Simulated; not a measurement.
# LaScSeO2 (built on the sites of a database entry of La2SeO2): phonon inputs changed

Which inputs matter for the phonons of LaScSeO2 (built on the sites of a database entry of La2SeO2), and which break the run?

Method: DFT PBEsol, scalar-relativistic, plane waves, PAW.

This is a report of a sequence of runs, with most program output left out.

The structure was built from a prototype and need not be the compound's stable phase.

### 1. The structure

It takes space group P3m1 (No. 156, trigonal). The conventional cell has a = 3.846 Å, b = 3.846 Å, c = 6.684 Å, α = 90.00°, β = 90.00°, γ = 120.00°. La has 4 O at 2.34 to 2.36 Å and 3 Se at 3.06 Å nearest. Sc has 4 O at 2.06 to 2.26 Å and 3 Se at 2.85 Å nearest. Nearest to Se lie 3 Sc at 2.85 Å and 3 La at 3.06 Å. Nearest to O lie 3 Sc at 2.26 Å and 1 La at 2.36 Å. Nearest to O lie 1 Sc at 2.06 Å and 3 La at 2.34 Å. Farther neighbours and most contacts between anions are not listed.

### 2. Modes at Γ

The cell comes from relaxations at this level that are not shown. The zone centre comes first: it holds the modes that light can see, as far as symmetry allows. The response to a homogeneous field gives the Born charges and the dielectric tensor.

File input.yaml:

```yaml
crystal:
  lattice:
    - [3.8458444813, 0.0, 0.0]
    - [-1.9229222406, 3.3305990198, 0.0]
    - [0.0, 0.0, 6.68445211]
  atoms:
    - { symbol: La, position: [0.3333333333, 0.6666666667, 0.2868070165] }
    - { symbol: Sc, position: [0.6666666667, 0.3333333333, 0.7041988796] }
    - { symbol: Se, position: [0.0, 0.0, -0.0278267783] }
    - { symbol: O, position: [0.3333333333, 0.6666666667, 0.6401389481] }
    - { symbol: O, position: [0.6666666667, 0.3333333333, 0.3966819341] }
kpoints:
  mp_grid: { grid: [9, 9, 4] }
hamiltonian:
  xc: pbesol
scf:
  occupations: { method: fixed }
output:
  eigenvalues: true
phonons:
  method: dfpt
  dielectric: true
  rigid_motions: translations
```

The run is started by

```
dft run input.yaml --threads 8 --pin off --max-ram 14336MiB --backend cpu --events-out ev --progress --plain --runs-dir out
```

Wall time 2.6 min (8 threads of Arm Neoverse N1, shared host); peak memory 1.6 GiB.

This step gave:

| Item | Value |
| --- | --- |
| gap on the k-mesh | 1.940 eV |
| volume per atom | 17.12 Å³ |
| sum-rule residual before enforcement | 2.20e-4 eV/Å² |
| miss of the charge sum rule | 0.003927 e |
| estimated error of the dielectric tensor | 0.01968 |
| estimated error of the Born charges | 0.01860 e |
| point group | 3m |
| highest optical mode at the zone centre (no LO-TO term) | 454.0 cm⁻¹ |
| lowest optical zone-centre mode | 124.6 cm⁻¹ |
| mean high-frequency dielectric constant | 6.514 |
| largest Born charge (third of the trace) | 4.200 e |
| mean static dielectric constant | 21.67 |
| top of the zone-centre spectrum with the field | 595.3 cm⁻¹ |

Without the LO-TO term. Patterns of degenerate modes are one choice out of their space. The modes at Γ (shares of kinetic energy by element, %):

```
mode  frequency (cm⁻¹)  symmetry  La %  Sc %  Se %  O %
   1               0.0  acoustic    47    15    27   11
   2               0.0  acoustic    47    15    27   11
   3               0.0  acoustic    47    15    27   11
   4             124.6         E    44    27    28    1
   5             124.6         E    44    27    28    1
   6             147.7         E     0    56    43    0
   7             147.7         E     0    56    43    0
   8             171.8        A1    31     2    67    0
   9             241.1         E     6     1     2   92
  10             241.1         E     6     1     2   92
  11             287.2        A1    21    63     4   13
  12             406.5         E     3     0     0   96
  13             406.5         E     3     0     0   96
  14             437.5        A1     0     9     1   90
  15             454.0        A1     1    11     2   87
```

Displacements in mode 4 (124.6 cm⁻¹), the largest set to 1:
```
La1 -0.01  0.72  0.00
Sc2  0.01 -1.00  0.00
Se3  0.01 -0.77  0.00
O4   0.00  0.05  0.00
O5   0.00  0.30  0.00
```

Displacements in mode 9 (241.1 cm⁻¹), the largest set to 1:
```
La1  0.00 -0.09  0.00
Sc2  0.00 -0.06  0.00
Se3  0.00 -0.06  0.00
O4   0.00  1.00  0.00
O5   0.00  0.23  0.00
```

Before it was imposed, the acoustic sum rule was missed by 2.2e-4 eV/Å² and the charge sum rule by 0.0039 e. Small misses are needed for a sound result but don't prove that mesh and cutoff are converged. The lowest optical mode is real, 125 cm⁻¹.

### 3. The dispersion

Stability and thermal properties need the whole zone. Linear response on a 3×3×2 q mesh gives force constants as far as a supercell of that size would, and the tensors from the zone-centre run are typed in so that the long-range dipole term is interpolated apart.

input.yaml, the sections that differ from step 2:

```yaml
phonons:
  method: dfpt
  qmesh: [3, 3, 2]
  temperatures: { t_max: 1000, t_step: 50 }
  qpath:
    path:
      - [[0.0, 0.0, 0.0], [0.5, 0.0, 0.0], [0.33333333, 0.33333333, 0.0], [0.0, 0.0, 0.0], [0.0, 0.0, 0.5], [0.5, 0.0, 0.5], [0.33333333, 0.33333333, 0.5], [0.0, 0.0, 0.5]]
      - [[0.5, 0.0, 0.5], [0.5, 0.0, 0.0]]
      - [[0.33333333, 0.33333333, 0.5], [0.33333333, 0.33333333, 0.0]]
    npoints: 10
  non_analytic_term:
    high_frequency_dielectric_tensor: [[6.4536, 0.0, 0.0], [0.0, 6.4536, 0.0], [0.0, 0.0, 6.6361]]
    born_effective_charges:
      - { species: La, tensor: [[3.9226, 0.0, 0.0], [0.0, 3.9226, 0.0], [0.0, 0.0, 4.7552]] }
      - { species: Sc, tensor: [[3.7233, 0.0, 0.0], [0.0, 3.7233, 0.0], [0.0, 0.0, 4.1615]] }
      - { species: Se, tensor: [[-2.1317, 0.0, 0.0], [0.0, -2.1317, 0.0], [0.0, 0.0, -2.486]] }
      - { species: O, tensor: [[-2.69, 0.0, 0.0], [0.0, -2.69, 0.0], [0.0, 0.0, -3.0793]] }
      - { species: O, tensor: [[-2.8242, 0.0, 0.0], [0.0, -2.8242, 0.0], [0.0, 0.0, -3.3515]] }
    source: "zone-centre run at this cell"
# crystal, kpoints, hamiltonian, scf, output: as in step 2
```

Elapsed: 11 min, on 8 threads; peak memory 1.8 GiB; 86 min of CPU time.

Numbers from this step:

```
sum-rule residual before enforcement                    : 2.31e-4 eV/Å²
lowest frequency on the path                            : -66.90 cm⁻¹
highest frequency on the path or at a solved wavevector : 596.2 cm⁻¹
lowest mode on the q mesh (acoustic modes at Γ apart)   : -66.9 cm⁻¹
```

Frequencies (cm⁻¹) solved at each irreducible wavevector; negative means imaginary. Frequencies by wavevector, by row:

```
q in reciprocal lattice units  star  mode 1  mode 2  mode 3  mode 4  mode 13  mode 14  mode 15
                        0 0 0     1       0       0       0   124.6    406.5    437.5      454
                     0 0 -0.5     1    68.5    68.5    94.4    94.4    404.9    439.5    596.2
                   0 0.3333 0     6    48.2    92.5   105.6   128.6    409.9    457.8    510.6
                0 0.3333 -0.5     6    74.4    75.7    87.5   120.9    409.5    463.2    512.1
              0.3333 0.3333 0     2     -47      95   131.6   135.3    428.9    458.8    504.5
           0.3333 0.3333 -0.5     2   -66.9    96.6   132.3   144.6    429.3    457.7    502.8
```

Symmetry leaves 6 wavevectors to solve. The lowest mode among them, the acoustic zeros apart, lies at q = (0.333, 0.333, -0.5) and is imaginary, 66.9i cm⁻¹, so the energy falls along it.

### 4. Test: a smaller cell

The change under test: a smaller cell. A smaller cell should stiffen most modes. Against the base run the input also has a 2×2×2 q mesh, its own field response in place of the typed tensors, a 10×10×4 k mesh and a cap on SCF iterations.

File input.yaml:

```yaml
crystal:
  lattice:
    - [3.6535522572, 0.0, 0.0]
    - [-1.8267761286, 3.1640690688, 0.0]
    - [0.0, 0.0, 6.3502295045]
  atoms:
    - { symbol: La, position: [0.3333333333, 0.6666666667, 0.2868070165] }
    - { symbol: Sc, position: [0.6666666667, 0.3333333333, 0.7041988796] }
    - { symbol: Se, position: [0.0, 0.0, -0.0278267783] }
    - { symbol: O, position: [0.3333333333, 0.6666666667, 0.6401389481] }
    - { symbol: O, position: [0.6666666667, 0.3333333333, 0.3966819341] }
kpoints:
  mp_grid: { grid: [10, 10, 4] }
hamiltonian:
  xc: pbesol
scf:
  occupations: { method: fixed }
  max_iter: 90
output:
  eigenvalues: true
phonons:
  method: dfpt
  dielectric: true
  rigid_motions: translations
  qmesh: [2, 2, 2]
  temperatures: { t_max: 1000, t_step: 50 }
  qpath:
    path:
      - [[0.0, 0.0, 0.0], [0.5, 0.0, 0.0], [0.33333333, 0.33333333, 0.0], [0.0, 0.0, 0.0], [0.0, 0.0, 0.5], [0.5, 0.0, 0.5], [0.33333333, 0.33333333, 0.5], [0.0, 0.0, 0.5]]
      - [[0.5, 0.0, 0.5], [0.5, 0.0, 0.0]]
      - [[0.33333333, 0.33333333, 0.5], [0.33333333, 0.33333333, 0.0]]
    npoints: 10
```

Wall time 7.6 min (8 threads); peak memory 1.7 GiB.

The run finished. A setting was moved off its sound value on purpose, so it serves as a test and not as the result.

The fault put into the input: a cell 5 % too short on each side.

### 5. Test: Methfessel-Paxton smearing 0.05 eV

The change under test: Methfessel-Paxton smearing 0.05 eV. Smearing changes how the states near the Fermi level or the gap screen a displacement. Against the base run the input also has a 2×2×2 q mesh, no typed dielectric and Born tensors and a 10×10×4 k mesh.

Changes to input.yaml since step 4:

```diff
@@ -2,5 +2,5 @@
   lattice:
-    - [3.6535522572, 0.0, 0.0]
-    - [-1.8267761286, 3.1640690688, 0.0]
-    - [0.0, 0.0, 6.3502295045]
+    - [3.8458444813, 0.0, 0.0]
+    - [-1.9229222406, 3.3305990198, 0.0]
+    - [0.0, 0.0, 6.68445211]
   atoms:
@@ -16,4 +16,3 @@
 scf:
-  occupations: { method: fixed }
-  max_iter: 90
+  occupations: { method: methfessel_paxton, width: 0.05 }
 output:
@@ -22,4 +21,2 @@
   method: dfpt
-  dielectric: true
-  rigid_motions: translations
   qmesh: [2, 2, 2]
```

The job ended after 8 min (8 threads; peak memory 1.8 GiB; 61 min of CPU time).

Numbers from this step:

| Item | Value |
| --- | --- |
| gap on the k-mesh | 2.001 eV |
| sum-rule residual before enforcement | 2.02e-4 eV/Å² |
| miss of the charge sum rule | 0.003319 e |
| estimated error of the dielectric tensor | 0.01926 |
| estimated error of the Born charges | 0.01835 e |
| lowest frequency on the path | 0 cm⁻¹ |
| mean frequency | 241.1 cm⁻¹ |
| Debye temperature (second moment) | 517 K |
| logarithmic mean frequency | 201.2 cm⁻¹ |
| top of the zone-centre spectrum with the field | 595.2 cm⁻¹ |
| lowest mode on the q mesh (acoustic modes at Γ apart) | 43.8 cm⁻¹ |
| zero-point energy per atom | 44.85 meV |
| heat capacity at 300 K | 21.81 J/(mol atoms K) |
| vibrational entropy at 300 K | 27.54 J/(mol atoms K) |

Frequencies (cm⁻¹) solved at each irreducible wavevector; negative means imaginary. Frequencies by wavevector, by row:

```
q in reciprocal lattice units  star  mode 1  mode 2  mode 3  mode 4  mode 13  mode 14  mode 15
                        0 0 0     1       0       0       0   124.6    406.5    437.5      454
                     0 0 -0.5     1    68.5    68.5    94.4    94.4    404.9    439.5    596.2
                     0 -0.5 0     3    43.8   102.3   103.2   115.2    411.3    454.9    516.2
                  0 -0.5 -0.5     3    63.1      91    91.7   126.2    410.9    460.6      507
```

Without the LO-TO term. Patterns of degenerate modes are one choice out of their space. The modes at Γ (shares of kinetic energy by element, %):

(Unchanged from step 2.)

With Methfessel-Paxton smearing 0.05 eV the modes at Γ move by less than 0.1 cm⁻¹. The gap is many times the width, so the smearing changes the occupations by next to nothing.

### 6. Outcome

```yaml
highest_optical_mode_at_the_zone_centre_no_lo_to_term_base: 454 cm⁻¹
lowest_optical_zone_centre_mode_base: 125 cm⁻¹
highest_optical_mode_at_the_zone_centre_no_lo_to_term_methfessel_paxton_smearing_0p05_ev: 454 cm⁻¹
lowest_optical_zone_centre_mode_methfessel_paxton_smearing_0p05_ev: 125 cm⁻¹
```

In words: Of the tests that ran, the largest move (134.6 cm⁻¹) comes with a smaller cell. With a smaller cell the modes at Γ move by up to 134.6 cm⁻¹, and the result is not to be trusted. With Methfessel-Paxton smearing 0.05 eV the modes at Γ move by less than 0.1 cm⁻¹. The gap is many times the width, so the smearing changes the occupations by next to nothing. The base run itself has imaginary modes: it ran to its end, but the structure is not a minimum. The program warns that the interpolation holds no quadrupole term, so branches close to Γ can be off in this crystal. Spin-orbit coupling is left out, which can matter for the heavy elements here. The starting cell was built on a prototype and not taken from a measurement, so the phase need not exist. These are harmonic frequencies at zero temperature: anharmonic shifts, linewidths and thermal expansion are left out.

[Logs are printed without paths, hosts, clocks, repeated set-up lines and the standing remarks that a program may print on its own settings, such as how far it seeks lower states.]

[Hosts, paths, dates, database ids (printed as entryN), source tags and the programs' standing remarks are cut or masked in the printed files.]
